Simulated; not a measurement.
# BeS (model cell, started as NiAs type): following an unstable mode, part 2 of 3

Wanted: the energy along a soft mode of BeS (model cell, started as NiAs type) and the structure at the end.

DFT PBEsol, scalar-relativistic, plane waves, PAW; PAW set soft_1.

So far, highest frequency on the path or at a solved wavevector (cm⁻¹): step 2 (the dispersion) 595. Also lowest frequency on the path (cm⁻¹): step 2 -177.

The structure was built from a prototype and need not be the compound's stable phase.

### 6. Relaxation from the frozen mode

Starting from the lowest point found, all atoms and the cell are let go, so that strain and other modes of the same symmetry can join in.

input.yaml

```yaml
crystal:
  lattice:
    - [3.2709862285, 3.0058e-06, 0.0]
    - [-1.6354957174, 2.8327556664, 0.0]
    - [0.0, 0.0, 5.2065966239]
  atoms:
    - { symbol: Be, position: [0.0, 0.0, -0.0422540896] }
    - { symbol: Be, position: [0.0, 0.0, 0.4577459104] }
    - { symbol: S, position: [0.3333333333, 0.6666666667, 0.2618777789] }
    - { symbol: S, position: [0.6666666667, 0.3333333333, 0.7618777789] }
kpoints:
  mp_grid: { grid: [12, 12, 8] }
hamiltonian:
  xc: pbesol
  pseudopotentials: { kind: paw, paw: { folder: soft_1 }, xc_functional: pbe }
scf:
  occupations: { method: fixed }
output:
  forces: true
  stress: true
  eigenvalues: true
relax:
  adjacent_minimum: "off"
  f_tol: 0.002
  max_steps: 120
  cell: { stress_tol: 0.03 }
```

Started as:

```
> dft run input.yaml --threads 4 --pin off --max-ram 10240MiB --backend cpu --events-out ev --progress --plain --runs-dir out
```

Numbers of over 12 decimals in the logs are rounded to 6 here.

The log of the run:

```text
[...]
Crystal: 4 atoms, lattice volume = 48.244 Å³
Basis set: ecut = 420 eV, 965 PW (Γ), exchange–correlation on 48×48×72 points (8 copies of the dense FFT grid, shifted against one another)
Bands: 12, of which v1, the nominal top of the filled ones, is band 8 counted from 1 (7 counted from 0)
Symmetry: 12 space group operations
[...]
k-points: 95 of 1152 (time reversal used)
[...]
SCF iter   1: F=—  HF=-1953.292279 eV  |F-HF|=—  |Δ(HF+E_count)|=         —  Δρ=3.59e-2  dr2=5.56e-1  ethr=3.10e-3  ⟨swp⟩=5.2  Hψ=6960  notcnv=0  defer=124
[...]
SCF iter   7: F=-1953.119938 eV  HF=-1953.119938 eV  |F-HF|=2.76e-10  |Δ(HF+E_count)|=   2.56e-8  Δρ=1.22e-6  dr2=7.75e-10  ethr=3.69e-10  ⟨swp⟩=3.0  Hψ=4680  notcnv=0
SCF 1 converged in 7 iterations: F = -1953.119938 eV  dr2 = 7.75e-10
[...]
relax step   1: F+E_penalty+E_count = -1953.11993830 eV  Δ(F+E_penalty+E_count) = +0.000e0 eV  max|allowed force component| = 5.348e-2 eV/Å  Δτ_max = 0.0000 Å  P = +2.994 GPa  Ω = 48.244 Å³  (7 SCF iters, dr2 threshold 1.00e-7 eV, accepted)
Crystal: 4 atoms, lattice volume = 49.462 Å³
Basis set: ecut = 420 eV, 989 PW (Γ), exchange–correlation on 48×48×72 points (8 copies of the dense FFT grid, shifted against one another)
[...]
iter 1 solved again at ethr=2.48e-5 eV; its pass at ethr=3.10e-3 eV (dr2=3.96e-3 eV) is discarded
[...]
SCF iter   5: F=-1953.140227 eV  HF=-1953.140227 eV  |F-HF|=4.47e-9  |Δ(HF+E_count)|=   2.21e-7  Δρ=1.07e-5  dr2=2.85e-8  ethr=2.50e-9  ⟨swp⟩=8.1  Hψ=7822  notcnv=0
SCF 2 converged in 5 iterations: F = -1953.140227 eV  dr2 = 2.85e-8
relax step   2: F+E_penalty+E_count = -1953.14022726 eV  Δ(F+E_penalty+E_count) = -2.029e-2 eV  max|allowed force component| = 1.948e-1 eV/Å  Δτ_max = 0.0052 Å  P = +0.656 GPa  Ω = 49.462 Å³  energy of the carried Pulay correction = -2.079e-4 eV  (5 SCF iters, dr2 threshold 4.00e-7 eV, accepted)
Crystal: 4 atoms, lattice volume = 49.973 Å³
[...]
SCF iter   4: F=-1953.148663 eV  HF=-1953.148663 eV  |F-HF|=3.42e-8  |Δ(HF+E_count)|=   4.90e-8  Δρ=1.03e-5  dr2=6.07e-8  ethr=2.50e-9  ⟨swp⟩=9.5  Hψ=8396  notcnv=0
SCF 3 converged in 4 iterations: F = -1953.148663 eV  dr2 = 6.07e-8
[...]
relax step   3: F+E_penalty+E_count = -1953.14866289 eV  Δ(F+E_penalty+E_count) = -8.436e-3 eV  max|allowed force component| = 2.028e-1 eV/Å  Δτ_max = 0.0074 Å  P = -0.240 GPa  Ω = 49.973 Å³  energy of the carried Pulay correction = -2.936e-4 eV  (4 SCF iters, dr2 threshold 4.00e-7 eV, accepted)
[... from here on, the SCF cycles and remarks between the steps are left out ...]
relax step   4: F+E_penalty+E_count = -1953.16702086 eV  Δ(F+E_penalty+E_count) = -1.836e-2 eV  max|allowed force component| = 2.197e-1 eV/Å  Δτ_max = 0.0265 Å  P = -1.086 GPa  Ω = 50.938 Å³  energy of the carried Pulay correction = -4.530e-4 eV  (5 SCF iters, dr2 threshold 4.00e-7 eV, accepted)
relax step   5: F+E_penalty+E_count = -1953.25427884 eV  Δ(F+E_penalty+E_count) = -8.726e-2 eV  max|allowed force component| = 2.165e-1 eV/Å  Δτ_max = 0.0863 Å  P = +0.122 GPa  Ω = 53.059 Å³  energy of the carried Pulay correction = -7.929e-4 eV  (6 SCF iters, dr2 threshold 4.00e-7 eV, accepted)
relax step   6: F+E_penalty+E_count = -1953.39386327 eV  Δ(F+E_penalty+E_count) = -1.396e-1 eV  max|allowed force component| = 3.235e-2 eV/Å  Δτ_max = 0.1333 Å  P = +4.444 GPa  Ω = 55.995 Å³  energy of the carried Pulay correction = -1.241e-3 eV  (6 SCF iters, dr2 threshold 4.00e-7 eV, accepted)
relax step   7: F+E_penalty+E_count = -1953.53094041 eV  Δ(F+E_penalty+E_count) = -1.371e-1 eV  max|allowed force component| = 3.930e-2 eV/Å  Δτ_max = 0.0973 Å  P = +3.553 GPa  Ω = 60.112 Å³  energy of the carried Pulay correction = -1.828e-3 eV  (5 SCF iters, dr2 threshold 4.00e-7 eV, accepted)
relax step   8: F+E_penalty+E_count = -1953.63567526 eV  Δ(F+E_penalty+E_count) = -1.047e-1 eV  max|allowed force component| = 5.062e-2 eV/Å  Δτ_max = 0.0818 Å  P = +1.190 GPa  Ω = 64.356 Å³  energy of the carried Pulay correction = -2.389e-3 eV  (5 SCF iters, dr2 threshold 4.00e-7 eV, accepted)
relax step   9: F+E_penalty+E_count = -1953.68907044 eV  Δ(F+E_penalty+E_count) = -5.340e-2 eV  max|allowed force component| = 2.371e-2 eV/Å  Δτ_max = 0.0462 Å  P = +0.801 GPa  Ω = 67.061 Å³  energy of the carried Pulay correction = -2.726e-3 eV  (5 SCF iters, dr2 threshold 4.00e-7 eV, accepted)
relax step  10: F+E_penalty+E_count = -1953.70608547 eV  Δ(F+E_penalty+E_count) = -1.702e-2 eV  max|allowed force component| = 4.489e-3 eV/Å  Δτ_max = 0.0224 Å  P = +0.031 GPa  Ω = 69.832 Å³  energy of the carried Pulay correction = -3.055e-3 eV  (5 SCF iters, dr2 threshold 4.00e-7 eV, accepted)
relax step  11: F+E_penalty+E_count = -1953.70616757 eV  Δ(F+E_penalty+E_count) = -8.211e-5 eV  max|allowed force component| = 4.130e-5 eV/Å  Δτ_max = 0.0036 Å  P = +0.001 GPa  Ω = 69.998 Å³  energy of the carried Pulay correction = -3.074e-3 eV  (4 SCF iters, dr2 threshold 2.79e-8 eV, accepted)
relax step  12: F+E_penalty+E_count = -1953.75510344 eV  Δ(F+E_penalty+E_count) = -4.894e-2 eV  max|allowed force component| = 2.061e-5 eV/Å  Δτ_max = 0.0000 Å  P = +0.676 GPa  Ω = 69.998 Å³  stress off target by 1.53e0 GPa  SCF on the basis re-selected at this cell (its energy is not comparable with the rows above)  (6 SCF iters)
relax step  13: F+E_penalty+E_count = -1953.77344833 eV  Δ(F+E_penalty+E_count) = -1.834e-2 eV  max|allowed force component| = 1.300e-4 eV/Å  Δτ_max = 0.0001 Å  P = +0.307 GPa  Ω = 72.724 Å³  energy of the carried Pulay correction = -2.447e-4 eV  (5 SCF iters, dr2 threshold 4.00e-7 eV, accepted)
relax step  14: F+E_penalty+E_count = -1953.78107364 eV  Δ(F+E_penalty+E_count) = -7.625e-3 eV  max|allowed force component| = 1.736e-3 eV/Å  Δτ_max = 0.0008 Å  P = +0.133 GPa  Ω = 75.336 Å³  energy of the carried Pulay correction = -5.815e-4 eV  (5 SCF iters, dr2 threshold 4.00e-7 eV, accepted)
relax step  15: F+E_penalty+E_count = -1953.78221664 eV  Δ(F+E_penalty+E_count) = -1.143e-3 eV  max|allowed force component| = 5.389e-5 eV/Å  Δτ_max = 0.0009 Å  P = -0.027 GPa  Ω = 76.759 Å³  energy of the carried Pulay correction = -8.196e-4 eV  (5 SCF iters, dr2 threshold 1.68e-7 eV, accepted)
relax step  16: F+E_penalty+E_count = -1953.78227187 eV  Δ(F+E_penalty+E_count) = -5.523e-5 eV  max|allowed force component| = 6.183e-5 eV/Å  Δτ_max = 0.0001 Å  P = -0.029 GPa  Ω = 77.277 Å³  energy of the carried Pulay correction = -9.150e-4 eV  (5 SCF iters, dr2 threshold 1.52e-8 eV, accepted)
relax step  17: F+E_penalty+E_count = -1953.78226416 eV  Δ(F+E_penalty+E_count) = +7.713e-6 eV  max|allowed force component| = 1.030e-4 eV/Å  Δτ_max = 0.0001 Å  P = -0.010 GPa  Ω = 77.363 Å³  energy of the carried Pulay correction = -9.303e-4 eV  (4 SCF iters, dr2 threshold 6.29e-9 eV, accepted)
relax step  18: F+E_penalty+E_count = -1953.78357868 eV  Δ(F+E_penalty+E_count) = -1.315e-3 eV  max|allowed force component| = 1.037e-4 eV/Å  Δτ_max = 0.0000 Å  P = -0.004 GPa  Ω = 77.363 Å³  stress off target by 3.62e-2 GPa  SCF on the basis re-selected at this cell (its energy is not comparable with the rows above)  (6 SCF iters)
relax step  19: F+E_penalty+E_count = -1953.78359830 eV  Δ(F+E_penalty+E_count) = -1.962e-5 eV  max|allowed force component| = 3.746e-4 eV/Å  Δτ_max = 0.0001 Å  P = +0.008 GPa  Ω = 77.645 Å³  energy of the carried Pulay correction = -2.224e-5 eV  (5 SCF iters, dr2 threshold 3.28e-9 eV, accepted)
relax step  20: F+E_penalty+E_count = -1953.78359360 eV  Δ(F+E_penalty+E_count) = +4.705e-6 eV  max|allowed force component| = 3.193e-4 eV/Å  Δτ_max = 0.0000 Å  P = +0.001 GPa  Ω = 77.733 Å³  energy of the carried Pulay correction = -2.941e-5 eV  (5 SCF iters, accepted)
[...]
SCF iter   6: F=-1953.783623 eV  HF=-1953.783623 eV  |F-HF|=4.55e-12  |Δ(HF+E_count)|=  1.43e-11  Δρ=8.97e-8  dr2=4.92e-12  ethr=1.00e-12  ⟨swp⟩=5.6  Hψ=5619  notcnv=0
SCF 21 converged in 6 iterations: F = -1953.783623 eV  dr2 = 4.92e-12
relax step  21: F+E_penalty+E_count = -1953.78362328 eV  Δ(F+E_penalty+E_count) = -2.968e-5 eV  max|allowed force component| = 3.194e-4 eV/Å  Δτ_max = 0.0000 Å  P = +0.001 GPa  Ω = 77.733 Å³  stress off target by 1.51e-3 GPa  SCF on the basis re-selected at this cell (its energy is not comparable with the rows above)  (6 SCF iters)
[...]
SCF converged after 6 iterations
Free energy (F): -1953.783623 eV
[...]
Internal energy: -1953.783623 eV  (E = F + TS)
E sigma→0 (E₀):  -1953.783623 eV
Fermi energy:    1.772446 eV
[...]
--- Forces (eV/Å), atoms counted from 1 ---
  atom   1  Be    -0.00000000     0.00000000     0.00031912
  atom   2  Be    -0.00000000    -0.00000000     0.00031912
  atom   3  S     -0.00000000    -0.00000000    -0.00031961
  atom   4  S     -0.00000000     0.00000000    -0.00031961
  max |Σ_I F_I| component: 9.76e-7 eV/Å
--- Stress (GPa, compression-positive) ---
        0.001507       0.000000       0.000000
        0.000000       0.001507      -0.000000
        0.000000      -0.000000       0.000649
  P = ⅓ Tr σ = 0.0012 GPa (0.012 kbar)
--- Band table (eV; the first three rows and the last of 95) ---
  k-point 0: bands = [... 4 lower, 1.2124, 1.2124, 1.2149, 1.2149, 6.2666, 8.2799, 8.2799, 8.2921]
  k-point 1: bands = [... 4 lower, 1.2125, 1.2125, 1.2149, 1.2149, 6.4132, 8.2795, 8.2795, 8.2908]
  k-point 2: bands = [... 4 lower, 1.2129, 1.2129, 1.2147, 1.2147, 6.8023, 8.2786, 8.2786, 8.2872]
  k-point 94: bands = [... 4 lower, -1.9826, -1.9826, 1.7374, 1.7374, 6.1285, 6.1285, 9.2677, 9.2677]
--- Relaxed structure (18 steps of the walk, 18 accepted, 3 SCFs on fresh bases) ---
  F+E_penalty+E_count = -1953.78362328 eV   max|allowed force component| = 3.194e-4 eV/Å   (the final SCF, on the basis selected at the relaxed cell)
  cell:  # Å, volume = 77.7332 Å³
    - [3.437094, 3.158471452502201e-6, 0]
    - [-1.718550, 2.976609, 0]
    - [0, 0, 7.597897]
  atoms:
    - { symbol: Be, position: [0, 0, -0.140217] }
    - { symbol: Be, position: [0, 0, 0.359783] }
    - { symbol: S, position: [0.333333, 0.666667, 0.359840] }
    - { symbol: S, position: [0.666667, 0.333333, 0.859840] }
```

Elapsed: 34 s, on 4 threads of Arm Neoverse V2, shared host; peak memory 0.46 GiB; 2.2 min of CPU time.

The steps of the relaxation:

```
step  energy less that of the first step (eV)  largest force component (eV/Å)  pressure (GPa)  volume (Å³)
   1                                   0.0000                          0.0535            2.99        48.24
   2                                  -0.0203                          0.1948            0.66        49.46
   3                                  -0.0287                          0.2028           -0.24        49.97
   4                                  -0.0471                          0.2197           -1.09        50.94
   5                                  -0.1343                          0.2165            0.12        53.06
   6                                  -0.2739                          0.0324            4.44        55.99
   7                                  -0.4110                          0.0393            3.55        60.11
   8                                  -0.5157                          0.0506            1.19        64.36
   9                                  -0.5691                          0.0237            0.80        67.06
  10                                  -0.5861                          0.0045            0.03        69.83
  11                                  -0.5862                          0.0000            0.00        70.00
 12*                                  -0.6352                          0.0000            0.68        70.00
  13                                  -0.6535                          0.0001            0.31        72.72
  14                                  -0.6611                          0.0017            0.13        75.34
  15                                  -0.6623                          0.0001           -0.03        76.76
  16                                  -0.6623                          0.0001           -0.03        77.28
  17                                  -0.6623                          0.0001           -0.01        77.36
 18*                                  -0.6636                          0.0001            0.00        77.36
  19                                  -0.6637                          0.0004            0.01        77.65
  20                                  -0.6637                          0.0003            0.00        77.73
 21*                                  -0.6637                          0.0003            0.00        77.73
```

Relaxation steps marked * repeat the geometry before them on a plane-wave basis chosen anew for their cell, so energy and pressure can jump there.

The run keeps the 12 symmetry operations that it works with, so distortions that break them were not tested.

| cell as run | before | after | change |
| --- | --- | --- | --- |
| a (Å) | 3.271 | 3.437 | +5.1 % |
| b (Å) | 3.271 | 3.437 | +5.1 % |
| c (Å) | 5.207 | 7.598 | +45.9 % |
| volume (Å³/atom) | 12.06 | 19.43 | +61.1 % |

The atoms that moved most (Å, as changes of fractional coordinates times the final cell):

```csv
atom,dx,dy,dz,length
S4,0.000,0.000,0.744,0.744
Be1,0.000,0.000,-0.744,0.744
Be2,0.000,0.000,-0.744,0.744
S3,0.000,0.000,0.744,0.744
```

This step gave:

```
pressure          : 0.001221 GPa
gap on the k-mesh : 3.341 eV
volume per atom   : 19.43 Å³
```

The distorted start has space group P6_3mc; the relaxation ends in P6_3/mmc.

### 7. The new phase in its own primitive cell

The relaxed structure is symmetrised, reduced to its primitive cell and relaxed tightly, as its phonons need.

input.yaml, the sections that differ from step 6:

```yaml
crystal:
  lattice:
    - [3.4370935308, 0.0, 0.0]
    - [-1.7185467654, 2.9766103128, 0.0]
    - [0.0, 0.0, 7.5978965707]
  atoms:
    - { symbol: Be, position: [0.0, 0.0, 0.75] }
    - { symbol: Be, position: [0.0, 0.0, 0.25] }
    - { symbol: S, position: [0.3333333333, 0.6666666667, 0.25] }
    - { symbol: S, position: [0.6666666667, 0.3333333333, 0.75] }
kpoints:
  mp_grid: { grid: [9, 9, 4] }
relax:
  adjacent_minimum: "off"
  f_tol: 0.001
  max_steps: 60
  cell: { stress_tol: 0.01 }
# hamiltonian, scf, output: as in step 6
```

The log of the run:

```text
[...]
Crystal: 4 atoms, lattice volume = 77.733 Å³
Basis set: ecut = 420 eV, 1501 PW (Γ), exchange–correlation on 48×48×108 points (8 copies of the dense FFT grid, shifted against one another)
Bands: 12, of which v1, the nominal top of the filled ones, is band 8 counted from 1 (7 counted from 0)
Symmetry: 24 space group operations
[...]
k-points: 36 of 324
[...]
--- Relaxed structure (1 steps of the walk, 1 accepted, 1 SCFs on fresh bases) ---
[...]
cell:  # Å, volume = 77.7332 Å³
    - [3.437094, 0.0, 0.0]
    - [-1.718547, 2.976610, 0.0]
    - [0.0, 0.0, 7.5978965707]
  atoms:
    - { symbol: Be, position: [0.0, 0.0, 0.750000] }
    - { symbol: Be, position: [0.0, 0.0, 0.250000] }
    - { symbol: S, position: [0.333333, 0.666667, 0.250000] }
    - { symbol: S, position: [0.666667, 0.333333, 0.750000] }
[key lines of the parts left out:]
SCF converged after 7 iterations
Free energy (F): -1953.783594 eV
Fermi energy:    1.763294 eV
P = ⅓ Tr σ = 0.0014 GPa (0.014 kbar)
```

Elapsed: 1.2 s, on 4 threads; peak memory 0.35 GiB; 4.3 s of CPU time.

Little changed from the start: no atom moved by 0.005 Å and no cell edge by 0.1 %.

Numbers from this step:

| Quantity | Value |
| --- | --- |
| pressure | 0.001376 GPa |
| gap on the k-mesh | 3.350 eV |
| direct gap on mesh | 3.435 eV |

The forces vanish by symmetry and the pressure is 0.001 GPa, within the tolerances set. The cell now holds 19.43 Å³/atom.

(Part 2 of 3 ends here.)

[Logs are printed without paths, hosts, clocks, repeated set-up lines and the standing remarks that a program may print on its own settings, such as how far it seeks lower states.]

[Hosts, paths, dates, database ids (printed as entryN), source tags and the programs' standing remarks are cut or masked in the printed files.]
